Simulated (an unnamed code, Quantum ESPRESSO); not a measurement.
# honeycomb CdO, 1 layer: biaxial strain by an ASE script, part 2 of 2

Aim: band edges, gap and stiffness of honeycomb CdO, 1 layer under biaxial strain.

Quantum ESPRESSO 7.5; plane-wave DFT, PBE, GBRV ultrasoft pseudopotentials; geometry by the unnamed code with PAW datasets.

So far: Starting point; Geometry from the unnamed code.

### Step 3. The script

Under ESM bc1 levels count from the vacuum, or from the mean of the two vacuum levels where the sheet has a dipole, so band edges at unlike strains can be compared.

Level of this step: plane-wave DFT, PBE, GBRV ultrasoft pseudopotentials (Quantum ESPRESSO 7.5).

Input file run.py:

```python
import json
import numpy as np
from ase import Atoms
from ase.calculators.espresso import Espresso, EspressoProfile

profile = EspressoProfile(command='mpirun -n 2 pw.x -nk 2', pseudo_dir='../pseudo')
pseudopotentials = {'Cd': 'cd_pbe_v1.uspp.F.UPF', 'O': 'o_pbe_v1.2.uspp.F.UPF'}
system = {'ecutwfc': 40, 'ecutrho': 200, 'occupations': 'smearing', 'smearing': 'fd', 'degauss': 0.002}


def calculator(name, kpts, **extra):
    data = dict(control=dict(tprnfor=True, verbosity='high', disk_io='none'),
                system=system | extra,
                electrons=dict(conv_thr=1e-09, mixing_beta=0.4, mixing_mode='plain',
                               electron_maxstep=100))
    return Espresso(profile=profile, directory=name, pseudopotentials=pseudopotentials, kpts=kpts, input_data=data)


def centre(atoms):
    z = atoms.positions[:, 2]
    atoms.positions[:, 2] -= (z.max() + z.min()) / 2  # ESM wants the slab about z = 0
    return atoms

sheet = Atoms(
    ['O', 'Cd'],
    scaled_positions=[
        [0.6666666667, 0.3333333333, 0.5000000607],
        [0.3333333333, 0.6666666667, 0.4999999393]],
    cell=[
        [3.666094327449, 0.000000000000, 0.000000000000],
        [-1.833047163725, 3.174930820241, 0.000000000000],
        [0.000000000000, 0.000000000000, 15.000000000000]],
    pbc=True)

rows = []
for strain in [-0.03, -0.015, 0.0, 0.015, 0.03]:
    atoms = sheet.copy()
    atoms.set_cell(sheet.cell.array * [[1 + strain], [1 + strain], [1]], scale_atoms=True)
    atoms = centre(atoms)
    atoms.calc = calculator(f's{strain:+.3f}', (12, 12, 1), assume_isolated='esm', esm_bc='bc1', nbnd=13)
    energy = atoms.get_potential_energy()
    levels = np.array([atoms.calc.get_eigenvalues(kpt=i) for i in range(len(atoms.calc.get_ibz_k_points()))])
    top, bottom = levels[:, 8].max(), levels[:, 9].min()
    direct = (levels[:, 9] - levels[:, 8]).min()
    rows.append([strain, energy, top, bottom, direct])
    print(f'strain {strain:+.3f}: E = {energy:.5f} eV, valence top {top:.3f}, conduction bottom {bottom:.3f}, '
          f'gap {bottom - top:.3f}, least direct gap {direct:.3f} eV')

x, energy, top, bottom, direct = np.array(rows).T
area = np.linalg.norm(np.cross(*sheet.cell[:2]))
stiffness = np.polyfit(x, energy, 2)[0] / area * 16.0218  # C11 + C12, heights clamped
print(f'valence and conduction edges move by {np.polyfit(x, top, 1)[0]:.2f} and {np.polyfit(x, bottom, 1)[0]:.2f} eV per unit biaxial strain')
print(f'C11 + C12 with clamped heights: {stiffness:.1f} N/m')
json.dump(dict(rows=rows, stiffness=stiffness), open('result.json', 'w'))
```

Run with:

```
$ OMP_NUM_THREADS=1 python run.py
```

Output:

```text
strain -0.030: E = -1999.72472 eV, valence top -4.679, conduction bottom -3.974, gap 0.705, least direct gap 0.705 eV
strain -0.015: E = -1999.79777 eV, valence top -4.858, conduction bottom -4.110, gap 0.748, least direct gap 0.748 eV
strain +0.000: E = -1999.82609 eV, valence top -5.017, conduction bottom -4.242, gap 0.775, least direct gap 0.775 eV
strain +0.015: E = -1999.81639 eV, valence top -5.157, conduction bottom -4.372, gap 0.786, least direct gap 0.786 eV
strain +0.030: E = -1999.77428 eV, valence top -5.280, conduction bottom -4.497, gap 0.783, least direct gap 0.783 eV
valence and conduction edges move by -10.01 and -8.71 eV per unit biaxial strain
C11 + C12 with clamped heights: 117.3 N/m
```

The input that ASE wrote for the first run, and its log:

```
&CONTROL
   verbosity        = 'high'
   tprnfor          = .true.
   disk_io          = 'none'
   pseudo_dir       = '../pseudo'
/
&SYSTEM
   nbnd             = 13
   ecutwfc          = 40
   ecutrho          = 200
   occupations      = 'smearing'
   degauss          = 0.002
   smearing         = 'fd'
   assume_isolated  = 'esm'
   esm_bc           = 'bc1'
   ntyp             = 2
   nat              = 2
   ibrav            = 0
/
&ELECTRONS
   electron_maxstep = 100
   conv_thr         = 1e-09
   mixing_mode      = 'plain'
   mixing_beta      = 0.4
/
&IONS
/
&CELL
/
&FCP
/
&RISM
/
ATOMIC_SPECIES
O 15.999 o_pbe_v1.2.uspp.F.UPF
Cd 112.414 cd_pbe_v1.uspp.F.UPF

K_POINTS automatic
12 12 1  0 0 0

CELL_PARAMETERS angstrom
3.55611149762553 0.00000000000000 0.00000000000000
-1.77805574881325 3.07968289563377 0.00000000000000
0.00000000000000 0.00000000000000 15.00000000000000

ATOMIC_POSITIONS angstrom
O 1.7780557490 1.0265609651 0.0000009105  
Cd -0.0000000002 2.0531219305 -0.0000009105
```

```text
Program PWSCF v.7.5 starts
[citation notice left out]

     Parallel version (MPI & OpenMP), running on       2 processor cores
     Number of MPI processes:                 2
     Threads/MPI process:                     1

     MPI processes distributed on     1 nodes
[... 1 line left out ...]

Warning: card &CELL ignored
Warning: card &FCP ignored
Warning: card &RISM ignored

     Current dimensions of program PWSCF are:
     Max number of different atomic species (ntypx) = 10
     Max number of k-points (npk) =  40000
     Max angular momentum in pseudopotentials (lmaxx) =  4
     Message from routine setup:
     using ibrav=0 with symmetry is DISCOURAGED, use correct ibrav instead

     K-points division:     npool     =       2
     Subspace diagonalization in iterative solution of the eigenvalue problem:
     a serial algorithm will be used

     G-vector sticks info
     --------------------
     sticks:   dense  smooth     PW     G-vecs:    dense   smooth      PW
     Sum         625     499    151                52843    37969    6309

     Using Slab Decomposition

     bravais-lattice index     =            0
     lattice parameter (alat)  =       6.7201  a.u.
     unit-cell volume          =    1108.5856 (a.u.)^3
     number of atoms/cell      =            2
     number of atomic types    =            2
     number of electrons       =        18.00
     number of Kohn-Sham states=           13
     kinetic-energy cutoff     =      40.0000  Ry
     charge density cutoff     =     200.0000  Ry
     scf convergence threshold =      1.0E-09
     mixing beta               =       0.4000
     number of iterations used =            8  plain     mixing
     Exchange-correlation= SLA  PW   PBE  PBE
                           (   1   4   3   4   0   0   0)

     Effective Screening Medium Method
     =================================
     Boundary Conditions: Vacuum-Slab-Vacuum
     total charge in unit cell        =   0.0000
     grid points for fit at edges     =        4

[... 10 lines left out ...]
     PseudoPot. # 1 for O  read from file:
     ../pseudo/o_pbe_v1.2.uspp.F.UPF
     Pseudo is Ultrasoft + core correction, Zval =  6.0
     Generated by new atomic code, or converted to UPF format
     Using radial grid of  737 points,  5 beta functions with:
                l(1) =   0
                l(2) =   0
                l(3) =   1
                l(4) =   1
                l(5) =   2
     Q(r) pseudized with  8 coefficients,  rinner =    0.900   0.900   0.900
                                                       0.900   0.900

     PseudoPot. # 2 for Cd read from file:
     ../pseudo/cd_pbe_v1.uspp.F.UPF
     Pseudo is Ultrasoft + core correction, Zval = 12.0
     Generated by new atomic code, or converted to UPF format
     Using radial grid of  889 points,  6 beta functions with:
                l(1) =   0
                l(2) =   0
                l(3) =   1
[... 455 lines left out ...]

[... 1 line left out ...]

     total energy              =    -146.97706881 Ry
     estimated scf accuracy    <          3.0E-09 Ry

     iteration # 15     ecut=    40.00 Ry     beta= 0.40
[... 1 line left out ...]

[... 1 line left out ...]
------------------
[... 1 line left out ...]

     negative rho (up, down):  2.321E-02 0.000E+00

[... 1 line left out ...]

     End of self-consistent calculation

          k = 0.0000 0.0000 0.0000 (  4749 PWs)   bands (ev):

   -21.9436 -12.5568 -12.5568 -11.3177 -11.3177 -11.2455  -7.0453  -4.6789
    -4.6789  -3.9742  -0.9587  -0.5265   0.9445

     occupation numbers
     1.0000   1.0000   1.0000   1.0000   1.0000   1.0000   1.0000   1.0000
     1.0000   0.0000   0.0000   0.0000   0.0000

[... 108 lines left out ...]

     the Fermi energy is    -4.3167 ev

!    total energy              =    -146.97706881 Ry
     estimated scf accuracy    <          2.5E-10 Ry
     smearing contrib. (-TS)   =      -0.00000000 Ry
     internal energy E=F+TS    =    -146.97706880 Ry

     The total energy is F=E-TS. E is the sum of the following terms:
     one-electron contribution =      75.34986060 Ry
     hartree contribution      =     -29.69283180 Ry
     xc contribution           =     -46.72866470 Ry
     ewald contribution        =    -145.90543289 Ry

     convergence has been achieved in  15 iterations

     negative rho (up, down):  2.321E-02 0.000E+00

     Forces acting on atoms (cartesian axes, Ry/au):

     atom    1 type  1   force =     0.00000000    0.00000000    0.00000000
     atom    2 type  2   force =    -0.00000000   -0.00000000    0.00000000
     The non-local contrib.  to forces
     atom    1 type  1   force =    -0.00000000    0.00000000    0.00000000
     atom    2 type  2   force =     0.00000000    0.00000000    0.00000000
     The ionic contribution  to forces
     atom    1 type  1   force =    -0.00000000    0.00000000    0.00003780
     atom    2 type  2   force =     0.00000000   -0.00000000   -0.00003780
     The local contribution  to forces
     atom    1 type  1   force =    -0.00000001    0.00000001   -0.00008698
     atom    2 type  2   force =     0.00000002   -0.00000001    0.00013778
     The core correction contribution to forces
     atom    1 type  1   force =    -0.00000000    0.00000000   -0.00000010
     atom    2 type  2   force =     0.00000000   -0.00000000    0.00000862
     The Hubbard contrib.    to forces
     atom    1 type  1   force =     0.00000000    0.00000000    0.00000000
     atom    2 type  2   force =     0.00000000    0.00000000    0.00000000
     The SCF correction term to forces
     atom    1 type  1   force =     0.00000000    0.00000000   -0.00000000
     atom    2 type  2   force =    -0.00000000   -0.00000000    0.00000000

     Total force =     0.000000     Total SCF correction =     0.000000
     Message from routine punch:
     Nothing written, as per user request (disk_io='none')

[... 1 line left out ...]

[... 1 line left out ...]

[... 1 line left out ...]

[... 3 lines left out ...]

[... 1 line left out ...]

[... 2 lines left out ...]

[... 1 line left out ...]

[... 1 line left out ...]

=------------------------------------------------------------------------------=
   JOB DONE.
=------------------------------------------------------------------------------=
```

Numbers from this step:

- biaxial stiffness: 117.3 N/m

Table of band edge from the vacuum level by biaxial strain:

```
biaxial strain (%)  valence top (eV)  conduction bottom (eV)
             -3.00             -4.68                   -3.97
             -1.50             -4.86                   -4.11
              0.00             -5.02                   -4.24
              1.50             -5.16                   -4.37
              3.00             -5.28                   -4.50
```

The gap by biaxial strain:

```
biaxial strain (%)  on the mesh (eV)  least direct (eV)
             -3.00             0.705              0.705
             -1.50             0.748              0.748
              0.00             0.775              0.775
              1.50             0.786              0.786
              3.00             0.783              0.783
```

Table of energy over the lowest by biaxial strain:

```
biaxial strain (%)  energy over the lowest (meV)
             -3.00                           101
             -1.50                          28.3
              0.00                             0
              1.50                          9.70
              3.00                          51.8
```

### Step 4. Running the series: PBE, SSSP efficiency

Level of this step: plane-wave DFT, PBE, SSSP efficiency pseudopotentials (Quantum ESPRESSO 7.5).

run.py, as its differences from the input of step 3:

```diff
@@ -6,4 +6,4 @@
 profile = EspressoProfile(command='mpirun -n 2 pw.x -nk 2', pseudo_dir='../pseudo')
-pseudopotentials = {'Cd': 'cd_pbe_v1.uspp.F.UPF', 'O': 'o_pbe_v1.2.uspp.F.UPF'}
-system = {'ecutwfc': 40, 'ecutrho': 200, 'occupations': 'smearing', 'smearing': 'fd', 'degauss': 0.002}
+pseudopotentials = {'Cd': 'Cd.pbe-dn-rrkjus_psl.0.3.1.UPF', 'O': 'O.pbe-n-kjpaw_psl.0.1.UPF'}
+system = {'ecutwfc': 45, 'ecutrho': 360, 'occupations': 'smearing', 'smearing': 'fd', 'degauss': 0.002}
```

Run with:

```
$ OMP_NUM_THREADS=1 python run.py
```

Output:

```text
strain -0.030: E = -2229.48919 eV, valence top -4.687, conduction bottom -3.988, gap 0.698, least direct gap 0.698 eV
strain -0.015: E = -2229.55862 eV, valence top -4.865, conduction bottom -4.124, gap 0.741, least direct gap 0.741 eV
strain +0.000: E = -2229.58365 eV, valence top -5.024, conduction bottom -4.257, gap 0.767, least direct gap 0.767 eV
strain +0.015: E = -2229.57084 eV, valence top -5.163, conduction bottom -4.386, gap 0.777, least direct gap 0.777 eV
strain +0.030: E = -2229.52623 eV, valence top -5.285, conduction bottom -4.511, gap 0.774, least direct gap 0.774 eV
valence and conduction edges move by -9.97 and -8.72 eV per unit biaxial strain
C11 + C12 with clamped heights: 116.2 N/m
```

Read from the output:

```
biaxial stiffness : 116.2 N/m
```

Band edge from the vacuum level against biaxial strain:

```
biaxial strain (%)  valence top (eV)  conduction bottom (eV)
             -3.00             -4.69                   -3.99
             -1.50             -4.87                   -4.12
              0.00             -5.02                   -4.26
              1.50             -5.16                   -4.39
              3.00             -5.29                   -4.51
```

Table of gap by biaxial strain:

```
biaxial strain (%)  on the mesh (eV)  least direct (eV)
             -3.00             0.698              0.698
             -1.50             0.741              0.741
              0.00             0.767              0.767
              1.50             0.777              0.777
              3.00             0.774              0.774
```

Energy over the lowest against biaxial strain:

```
biaxial strain (%)  energy over the lowest (meV)
             -3.00                          94.5
             -1.50                          25.0
              0.00                             0
              1.50                          12.8
              3.00                          57.4
```

### Step 5. Worked from the printed numbers

Under equal strain ε in the plane, E = A (C11 + C12) ε². From the points at ±1.5 %: d²E/dε² = (28.33 + 9.70 − 2 × 0.00) meV / 0.015² = 169 eV, and 169/(2 × 11.640 Å²) × 16.02 = 116 N/m.

### Step 6. What came out

```yaml
c11_c12_heights_clamped_pbe_gbrv_ultrasoft: 117 N/m
gap_on_the_mesh_at_zero_strain_pbe_gbrv_ultrasoft: 0.77 eV
valence_top_below_the_vacuum_at_zero_strain_pbe_gbrv_ultrasoft: 5.02 eV
shift_of_the_valence_top_per_unit_biaxial_strain_pbe_gbrv_ultrasoft: -10.0 eV
shift_of_the_conduction_bottom_per_unit_biaxial_strain_pbe_gbrv_ultrasoft: -8.7 eV
c11_c12_heights_clamped_pbe_sssp_efficiency: 116 N/m
gap_on_the_mesh_at_zero_strain_pbe_sssp_efficiency: 0.77 eV
valence_top_below_the_vacuum_at_zero_strain_pbe_sssp_efficiency: 5.02 eV
shift_of_the_valence_top_per_unit_biaxial_strain_pbe_sssp_efficiency: -10.0 eV
shift_of_the_conduction_bottom_per_unit_biaxial_strain_pbe_sssp_efficiency: -8.7 eV
```

In words: The sheet's biaxial stiffness comes to 117 N/m and its gap at zero strain to 0.77 eV (PBE, GBRV ultrasoft). From −3 % to +3 % the gap on the mesh goes from 0.70 to 0.78 eV; it is direct at every strain. Semilocal gaps are too small. Spin-orbit coupling is left out; depending on the atoms that carry the levels of interest, it can split and shift them by tens to hundreds of meV.

[Logs are printed without paths, hosts, clocks, repeated set-up lines and the standing remarks that a program may print on its own settings, such as how far it seeks lower states.]

[Hosts, paths, dates, database ids (printed as entryN), source tags and the programs' standing remarks are cut or masked in the printed files.]

[Maps of the electrostatic potential energy from the unnamed code leave out the sawtooth potential of an applied field or a dipole correction, so their vacuum need not be flat; planar profiles and work functions include it.]
